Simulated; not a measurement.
# Changing one interface of Ni/hBN/Cu, part 4 of 9

Aim: how does a layer inserted at one face change the conductance of Ni/hBN/Cu? The lower electrode is Ni fcc(111), the upper one Cu fcc(111); the barrier is hBN sheets (three sheets in the relaxed core). In the first transport cell, after relaxation, the nearest pair of electrode and barrier is Ni–N at 2.11 Å, along the normal, at the lower face and Cu–N at 3.10 Å, along the normal, too long for a bond, at the upper one. A gap without bonds adds to the barrier. Added layers are forced onto the same net, whatever their own spacing. All share a net of side 2.489 Å, which strains the lower electrode by +0.0 %, the upper one by -3.0 % and the barrier by -0.8 %, against typed lattice constants near PBE's. The first steps treat the bulk electrodes alone.

PBE+D3(BJ) DFT, plane waves, PAW files (the session's first sound run).

So far. Step 4 (Relaxation, 14 atoms): The largest force component on a free atom ends at 0.038 eV/Å. The work functions of the outer faces are 5.07 and 4.85 eV.

## (5) Transmission over a wide range of energy, inserted clean, atomic planes in the barrier 3

This step: PBE DFT, plane waves, PAW files; ballistic transmission by layer matching between semi-infinite leads.

System of this step: Ni/hBN/Cu. The cell holds 24 atoms: 10 Ni, 3 B, 3 N and 8 Cu. Its edges and angles: a = 2.489 Å, b = 2.489 Å, c = 58.189 Å, α = 90.0°, β = 90.0°, γ = 120.0°. Regions: left electrode, 10 atoms (10 Ni); barrier, 6 atoms (3 B and 3 N); right electrode, 8 atoms (8 Cu). Vacuum lies along c.

The relaxed core is set between ideal electrode layers (this cell holds 3 atomic planes between the electrodes; where that differs from the relaxed slab, whole periods were copied in or cut out without a new relaxation), which the solver continues as semi-infinite leads. A wide energy window on a coarse mesh (18×18) shows where the Fermi level lies against the barrier's bands; the projected density of states shows how far the metals' states reach in.

Input file input.yaml:

```yaml
crystal:
  lattice:
    - [2.489, 0.0, 0.0]
    - [-1.2445, 2.15553723, 0.0]
    - [0.0, 0.0, 58.1893292308]
  atoms:
    - { symbol: Ni, position: [0.0, 0.0, 0.1202969701], spin: 0.7 }
    - { symbol: Ni, position: [0.33333333, 0.66666667, 0.1546010703], spin: 0.7 }
    - { symbol: Ni, position: [0.66666667, 0.33333333, 0.1889051705], spin: 0.7 }
    - { symbol: Ni, position: [0.0, 0.0, 0.2232092707], spin: 0.7 }
    - { symbol: Ni, position: [0.33333333, 0.66666667, 0.2575133709], spin: 0.7 }
    - { symbol: Ni, position: [0.66666667, 0.33333333, 0.2918174711], spin: 0.7 }
    - { symbol: Ni, position: [0.0, 0.0, 0.3261215713], spin: 0.7 }
    - { symbol: Ni, position: [0.33333333, 0.66666667, 0.3604256715], spin: 0.7 }
    - { symbol: Ni, position: [0.66666667, 0.33333333, 0.3947297717], spin: 0.7 }
    - { symbol: Ni, position: [0.0, 0.0, 0.4290163458], spin: 0.7 }
    - { symbol: B, position: [0.66666667, 0.33333333, 0.4632987753] }
    - { symbol: "N", position: [0.0, 0.0, 0.4652935247] }
    - { symbol: "N", position: [0.66666667, 0.33333333, 0.5201415887] }
    - { symbol: B, position: [0.0, 0.0, 0.5201636702] }
    - { symbol: B, position: [0.66666667, 0.33333333, 0.5771409822] }
    - { symbol: "N", position: [0.0, 0.0, 0.5769266956] }
    - { symbol: Cu, position: [0.0, 0.0, 0.6302149582] }
    - { symbol: Cu, position: [0.33333333, 0.66666667, 0.6659069044] }
    - { symbol: Cu, position: [0.66666667, 0.33333333, 0.701539592] }
    - { symbol: Cu, position: [0.0, 0.0, 0.7371722796] }
    - { symbol: Cu, position: [0.33333333, 0.66666667, 0.7728049671] }
    - { symbol: Cu, position: [0.66666667, 0.33333333, 0.8084376547] }
    - { symbol: Cu, position: [0.0, 0.0, 0.8440703423] }
    - { symbol: Cu, position: [0.33333333, 0.66666667, 0.8797030299] }
magnetization:
  spin_polarized: true
kpoints:
  mp_grid: { grid: [12, 12, 1] }
scf:
  occupations: { method: fermi_dirac, width: 0.1 }
  max_iter: 150
hamiltonian:
  xc: pbe
output:
  transmission:
    kmesh: [18, 18]
    e_range: [-3, 3]
    de: 0.1
    leads: [[4, 5], [20, 21]]
  dos: { projected: true, e_range: [-6, 5], de: 0.05 }
  write_potential: true
  write_density: true
  volumetric_format: npy
```

Launch:

```console
$ dft run input.yaml --threads 4 --pin off --max-ram 12288MiB --backend cpu --events-out ev --progress --plain --runs-dir out
```

Numbers of over 12 decimals in the logs are rounded to 6 here.

The program printed:

```text
[...]
Crystal: 24 atoms, lattice volume = 312.193 Å³
Basis set: ecut = 420 eV, 5841 PW (Γ)
Bands: 218, of which v1, the nominal top of the filled ones, is band 178 counted from 1 (177 counted from 0)
Symmetry: 6 space group operations
[...]
k-points: 19 of 144 (time reversal used)
[...]
Starting moments: Σ|m| = 7 μB on 10 of 24 sites
[...]
SCF iter   1: F=—  HF=-113022.148323 eV  |F-HF|=—  |Δ(HF+E_count)|=         —  Δρ=1.73e-1 (↑1.57e-1 ↓1.73e-1)  dr2=9.22e3  dr2_m=6.20e0  M=1.172 μB ∫|m|=1.393 μB  β_m=0.30  ethr=3.10e-3  ⟨swp⟩=6.4  Hψ=32367  notcnv=0  defer=192
[...]
SCF iter  22: F=-113023.599106 eV  HF=-113023.599106 eV  |F-HF|=9.39e-8  |Δ(HF+E_count)|=   1.73e-9  Δρ=1.34e-6 (↑4.40e-7 ↓1.34e-6)  dr2=9.41e-8  dr2_m=7.90e-10  M=6.307 μB ∫|m|=7.217 μB  ethr=5.43e-12  ⟨swp⟩=11.1  Hψ=36531  notcnv=0
SCF 1 converged in 22 iterations: F = -113023.599106 eV  dr2 = 9.41e-8
[...]
transmission: 358 of 3552 steps passed
transmission: 718 of 3552 steps passed
[...]
transmission: 3552 of 3552 steps passed
WARN: The output density's exchange-correlation potential varies sharply where the density is thin. Do not read a vacuum level from v_tot or v_xc, or from such a field of the output density. On a cell that repeats whose density bears no net charge and no dipole along the vacuum's axis use v_es (v_loc + v_h of the components); under efield.dipole_correction with no amplitude use v_es + v_field, which holds any externa [...]
SCF converged after 22 iterations
Magnetization: 6.3073 μB (181.1536 up, 174.8464 down)
Absolute magnetization: 7.2244 μB (∫|ρ↑−ρ↓|, with the PAW one-centre terms)
[...]
Per-site moments (μB) at R_I (Å): [(0.713592, 1.014581), (0.716867, 1.014581), (0.674195, 1.014581), (0.667208, 1.014581), (0.666838, 1.014581), (0.668855, 1.014581), (0.665099, 1.014581), (0.664048, 1.014581), (0.652975, 1.014240), (0.591071, 0.870765), (-0.00257047, 0.594703), (0.012026, 0.594703), (0.000431238, 0.592773), (-5.286041492439591e-6, 0.592773), (1.3468251818800938e-6, 0.592795), (2.272254252756627e-6,  [...]
Free energy (F): -113023.599106 eV
[...]
Internal energy: -113022.957191 eV  (E = F + TS)
E sigma→0 (E₀):  -113023.278149 eV
Entropy (-TS):   -0.641915 eV (-26.746 meV/atom)
Fermi energy:    11.773501 eV
[...]
--- Band table (eV; the first three rows and the last of 38) ---
  k-point 0 ↑: bands = [... 174 lower, 10.4589, 10.4833, 10.4833, 10.5284, 10.5284, 10.6702, 10.6702, 10.8369, ... 36 higher]
  k-point 1 ↑: bands = [... 174 lower, 10.4607, 10.5146, 10.5343, 10.5633, 10.5804, 10.5836, 10.6547, 10.6903, ... 36 higher]
  k-point 2 ↑: bands = [... 174 lower, 10.4226, 10.5489, 10.5809, 10.5849, 10.6445, 10.7345, 10.8321, 10.8693, ... 36 higher]
  k-point 18 ↓: bands = [... 174 lower, 13.8710, 14.2455, 14.3647, 15.3559, 15.3560, 15.3776, 15.4811, 15.4819, ... 36 higher]
--- Transmission ---
  basis      : 43 plane waves across, 48 finite elements along
  points     : 37, standing for a mesh of 18 x 18
  energies   : 61 from -3.000000 to 3.000000 eV about the Fermi level, 0.100000 eV apart; the leads are filled to 0.000000 eV, and channels, transmission and decay are at 0.000000 eV
  crystal 0  : Ni1, at the sites [4, 5], period 1.9961 Å, over 19.96 Å; its Hamiltonian steps by up to 1.7 meV
    offset         : up to 0.0000 Å between an atom of the period and one for which it stands
    channels       : 6.203704e-1 up, 1.691358e0 down
    conductance    : none, the energies end too early or step too widely for 300 K: set another output.transmission.e_range or a lower de, or, where they end at an eighth of basis.ecutwfc, a higher one
    slowest decay  : 0.0628 /Å at (0.4444, 0.0556)
  crystal 1  : Cu1, at the sites [20, 21], period 2.0734 Å, over 16.59 Å; its Hamiltonian steps by up to 23.8 meV
[...]
channels       : 7.870370e-1 up, 7.870370e-1 down
[...]
slowest decay  : 0.0599 /Å at (0.4444, 0.1111)
  junction   : crystal 0 to crystal 1, 16.67 to 42.56 Å
    transmission   : 1.960211e-4 up, 1.959885e-4 down
[...]
```

The job ended after 6.6 min (4 threads of Intel Xeon Platinum 8259CL at 2.50GHz (Skylake/Cascade Lake), shared host; peak memory 3.5 GiB).

The column dr2 measures how far the density is from self-consistency, as an energy; F and HF (Harris–Foulkes) agree once it is small.

This step gave:

```
free energy                                : -113023.5991 eV
Fermi energy                               : 11.77 eV
magnetization                              : 6.307 μB
absolute magnetization                     : 7.224 μB
level to which the leads are filled        : 0 eV from the Fermi level
transmission at the Fermi level, spin up   : 1.96e-4
transmission at the Fermi level, spin down : 1.96e-4
potential step in the lower lead           : 1.7 meV
potential step in the upper lead           : 23.8 meV
```

Each spin. The transmission, zone mean by energy, zero at the Fermi level:

| energy (eV) | transmission, up | transmission, down |
| --- | --- | --- |
| -3.00 | 0.0518 | 0.0399 |
| -2.80 | 0.0417 | 0.0283 |
| -2.60 | 0.0292 | 0.0277 |
| -2.40 | 0.0138 | 0.00977 |
| -2.20 | 2.9e-4 | 4.4e-4 |
| -2.00 | 3.1e-4 | 5.0e-4 |
| -1.80 | 2.4e-4 | 4.2e-4 |
| -1.60 | 2.7e-4 | 1.5e-4 |
| -1.30 | 1.3e-4 | 3.0e-5 |
| -1.10 | 1.6e-4 | 5.4e-5 |
| -0.90 | 1.9e-4 | 1.2e-4 |
| -0.70 | 2.3e-4 | 7.4e-5 |
| -0.50 | 2.2e-4 | 1.4e-4 |
| -0.30 | 2.1e-4 | 1.6e-4 |
| -0.10 | 1.9e-4 | 1.8e-4 |
| 0.00 | 2.0e-4 | 2.0e-4 |
| 0.10 | 1.9e-4 | 1.8e-4 |
| 0.30 | 2.0e-4 | 2.8e-4 |
| 0.50 | 2.2e-4 | 2.5e-4 |
| 0.70 | 1.8e-4 | 2.3e-4 |
| 0.90 | 2.3e-4 | 2.3e-4 |
| 1.10 | 2.0e-4 | 2.3e-4 |
| 1.30 | 2.5e-4 | 2.6e-4 |
| 1.60 | 3.0e-4 | 3.2e-4 |
| 1.80 | 3.1e-4 | 2.9e-4 |
| 2.00 | 5.5e-4 | 4.5e-4 |
| 2.20 | 6.6e-4 | 5.8e-4 |
| 2.40 | 0.00188 | 0.00162 |
| 2.60 | 0.00818 | 0.00714 |
| 2.80 | 0.0509 | 0.0502 |
| 3.00 | 0.0415 | 0.0438 |

Each spin. Open channels, zone mean against energy, zero at the Fermi level:

| energy (eV) | lower lead, up | upper lead, up | lower lead, down | upper lead, down |
| --- | --- | --- | --- | --- |
| -3.00 | 1.40 | 1.60 | 0.954 | 1.60 |
| -2.80 | 1.55 | 1.64 | 1.01 | 1.64 |
| -2.50 | 1.62 | 1.75 | 1.14 | 1.75 |
| -2.30 | 1.71 | 1.80 | 1.49 | 1.80 |
| -2.00 | 1.46 | 1.72 | 1.53 | 1.72 |
| -1.80 | 1.46 | 1.91 | 1.40 | 1.91 |
| -1.60 | 1.57 | 0.929 | 1.40 | 0.929 |
| -1.30 | 1.77 | 0.574 | 1.35 | 0.574 |
| -1.10 | 1.70 | 0.620 | 1.31 | 0.620 |
| -0.80 | 1.89 | 0.713 | 1.66 | 0.713 |
| -0.60 | 1.86 | 0.694 | 1.52 | 0.694 |
| -0.40 | 0.586 | 0.731 | 1.40 | 0.731 |
| -0.10 | 0.583 | 0.787 | 1.67 | 0.787 |
| 0.00 | 0.620 | 0.787 | 1.69 | 0.787 |
| 0.10 | 0.694 | 0.787 | 1.85 | 0.787 |
| 0.40 | 0.713 | 0.787 | 0.769 | 0.787 |
| 0.60 | 0.731 | 0.824 | 0.657 | 0.824 |
| 0.80 | 0.769 | 0.843 | 0.694 | 0.843 |
| 1.10 | 0.824 | 0.824 | 0.731 | 0.824 |
| 1.30 | 0.806 | 0.824 | 0.731 | 0.824 |
| 1.60 | 0.787 | 0.796 | 0.806 | 0.796 |
| 1.80 | 0.824 | 0.778 | 0.787 | 0.778 |
| 2.00 | 0.880 | 0.778 | 0.824 | 0.778 |
| 2.30 | 0.843 | 0.741 | 0.824 | 0.741 |
| 2.50 | 0.815 | 0.741 | 0.852 | 0.741 |
| 2.80 | 0.833 | 0.667 | 0.815 | 0.667 |
| 3.00 | 0.815 | 0.648 | 0.815 | 0.648 |

Transmission over k1 and k2. At 0.0000 eV from the Fermi level, spin up.

Ten even steps from '0' (0.00 × 1e-3) to '9' (1.19 × 1e-3):
```
000000000000000000
000000000000000000
000011111000000000
000123333210000000
000134565431000000
000135899853100000
000136990996310000
000135900009531000
000024890009842000
000013590000953100
000001369909963100
000000135899853100
000000013456543100
000000001233332100
000000000011111000
000000000000000000
000000000000000000
000000000000000000
```
Columns: k1 (b1) from -0.5 to 0.444; rows upwards: k2 (b2) from -0.5 to 0.444.

Open channels of the lower lead, spin up over k1 and k2. At 0.0000 eV from the Fermi level, spin up.

Values, 12 rows by 16 columns, each cell a mean:
```
0.11 1.00 1.00 0.70 0.33 0.33 0.85 1.00 0.93 0.26 0.00 0.00 0.00 0.00 0.00 0.00
0.11 1.00 1.00 1.00 1.00 1.00 1.00 1.00 1.00 0.93 0.44 0.00 0.00 0.00 0.00 0.00
0.00 0.22 1.00 1.00 1.00 1.00 1.00 1.00 1.00 1.00 0.78 0.19 0.00 0.00 0.00 0.00
0.00 0.22 1.00 1.00 1.00 1.00 1.00 1.00 1.00 1.00 1.00 0.85 0.30 0.00 0.00 0.00
0.11 1.00 1.00 1.00 1.00 1.00 1.00 1.00 1.00 1.00 1.00 1.00 1.00 1.00 0.48 0.04
0.70 1.00 1.00 1.00 1.00 1.00 1.00 1.00 0.41 1.00 1.00 1.00 1.00 1.00 1.00 0.70
0.00 0.15 0.78 1.00 1.00 1.00 1.00 1.00 1.00 1.00 1.00 1.00 1.00 1.00 1.00 1.00
0.00 0.00 0.11 0.33 0.70 1.00 1.00 1.00 1.00 1.00 1.00 1.00 1.00 1.00 1.00 0.41
0.00 0.00 0.00 0.00 0.00 0.44 0.93 1.00 1.00 1.00 1.00 1.00 1.00 1.00 1.00 0.11
0.00 0.00 0.00 0.00 0.00 0.00 0.78 1.00 1.00 1.00 1.00 1.00 1.00 1.00 1.00 0.70
0.00 0.00 0.00 0.00 0.00 0.00 0.00 0.59 1.00 1.00 0.89 0.67 0.67 0.89 1.00 1.00
0.59 0.00 0.00 0.00 0.00 0.00 0.00 0.00 0.93 0.33 0.22 0.00 0.00 0.22 0.33 0.33
```
Columns: k1 (b1) from -0.5 to 0.444; rows upwards: k2 (b2) from -0.5 to 0.444.

Open channels of the upper lead, spin up over k1 and k2. At 0.0000 eV from the Fermi level, spin up.

Ten even steps from '_' (0.00) to '@' (1.00):
```
@@@@@@@@@@@@@@@@@@@@@@______________
@@@@@@@@@@@@@@@@@@@@@@@@____________
@@@@@@@@@@@@@@@@@@@@@@@@@@__________
@@@@@@@@@@@@@@@@@@@@@@@@@@@@________
@@@@@@@@@@@@@@@@@@@@@@@@@@@@@@______
@@@@@@@@@@@@@@@@@@@@@@@@@@@@@@@@____
@@@@@@@@@@@@@@@@__@@@@@@@@@@@@@@@@__
@@@@@@@@@@@@@@________@@@@@@@@@@@@@@
@@@@@@@@@@@@@@@@______@@@@@@@@@@@@@@
@@@@@@@@@@@@@@@@________@@@@@@@@@@@@
@@__@@@@@@@@@@@@@@@@__@@@@@@@@@@@@@@
@@____@@@@@@@@@@@@@@@@@@@@@@@@@@@@@@
@@______@@@@@@@@@@@@@@@@@@@@@@@@@@@@
@@________@@@@@@@@@@@@@@@@@@@@@@@@@@
@@__________@@@@@@@@@@@@@@@@@@@@@@@@
@@____________@@@@@@@@@@@@@@@@@@@@@@
@@______________@@@@@@@@@@@@@@@@@@@@
@@@@@@@@@@@@@@@@@@@@@@@@@@@@@@@@@@@@
```
Columns: k1 (b1) from -0.5 to 0.444; rows upwards: k2 (b2) from -0.5 to 0.444.

Transmission over k1 and k2. At 0.0000 eV from the Fermi level, spin dn.

Ten even steps from '_' (0.00 × 1e-4) to '@' (9.85 × 1e-4):
```
__..______________..________________
________--------____________________
______....::::::....________________
____--..::--------::..--____________
____--::--==++**++==--::--__________
____--::--++%%@@@@%%++--::--________
____--::--**@@@@__@@@@**--::--______
______..--++@@________@@++--..______
....__..::==%%@@______@@%%==::..__..
________..--++@@________@@++--..____
________--::--**@@@@__@@@@**--::--__
__________--::--++%%@@@@%%++--::--__
____________--::--==++**++==--::--__
______________--..::--------::..--__
__________________....::::::....____
______________________--------______
__________________..______________..
..________________..________________
```
Columns: k1 (b1) from -0.5 to 0.444; rows upwards: k2 (b2) from -0.5 to 0.444.

Open channels of the lower lead, spin down over k1 and k2. At 0.0000 eV from the Fermi level, spin dn.

Values, 12 rows by 16 columns, each cell a mean:
```
1.70 2.07 1.89 1.15 1.52 1.67 1.41 1.63 2.30 1.63 0.56 1.15 1.33 1.33 1.33 0.44
1.04 1.41 1.67 1.81 2.19 2.33 2.07 1.70 2.22 1.26 1.00 1.15 1.70 2.44 2.15 1.11
1.00 1.30 2.22 2.00 2.00 2.00 2.00 2.00 2.00 2.00 1.89 1.37 1.00 1.44 1.93 1.11
1.00 1.44 2.67 2.00 2.00 2.00 2.00 2.00 2.00 2.00 2.11 2.33 1.59 1.00 1.26 1.04
1.33 1.41 1.78 2.00 2.00 2.00 2.00 2.00 2.00 2.00 2.00 2.00 2.00 1.33 1.26 0.74
2.00 2.07 2.22 2.00 2.00 2.00 2.00 2.00 2.00 2.00 2.00 2.00 2.00 1.78 2.44 2.07
1.63 1.41 1.44 1.44 2.00 2.00 2.00 2.00 2.00 2.00 2.00 2.00 2.00 2.00 1.48 1.63
0.96 0.74 1.00 1.15 2.07 2.22 2.00 2.00 2.00 2.00 2.00 2.00 2.00 2.00 2.52 1.19
1.00 1.22 1.78 1.19 1.00 1.89 2.07 2.00 2.00 2.00 2.00 2.00 2.00 2.00 2.52 1.19
1.00 1.22 2.22 2.22 1.30 1.00 1.26 1.33 2.00 2.00 2.00 2.00 2.00 2.00 1.48 1.04
1.26 0.89 1.67 1.67 1.67 1.22 0.74 1.85 2.52 1.41 1.89 2.33 1.96 1.22 2.30 2.07
1.93 1.26 1.00 1.00 1.00 1.00 0.74 1.85 2.00 1.78 1.00 1.00 1.00 1.00 1.26 1.93
```
Columns: k1 (b1) from -0.5 to 0.444; rows upwards: k2 (b2) from -0.5 to 0.444.

At the Fermi level the transmission is 2.0e-4 (up) and 2.0e-4 (down), as a zone mean for one spin on this coarse mesh. At the Fermi level the layers of this cell's barrier hold from 0.0020 to 0.042 states an eV and atom. In the worse lead the potential repeats within 24 meV, which the program lets pass.

(Part 4 of 9 ends here.)

[Logs are printed without paths, hosts, clocks, repeated set-up lines and the standing remarks that a program may print on its own settings, such as how far it seeks lower states.]

[Hosts, paths, dates, database ids (printed as entryN), source tags and the programs' standing remarks are cut or masked in the printed files.]
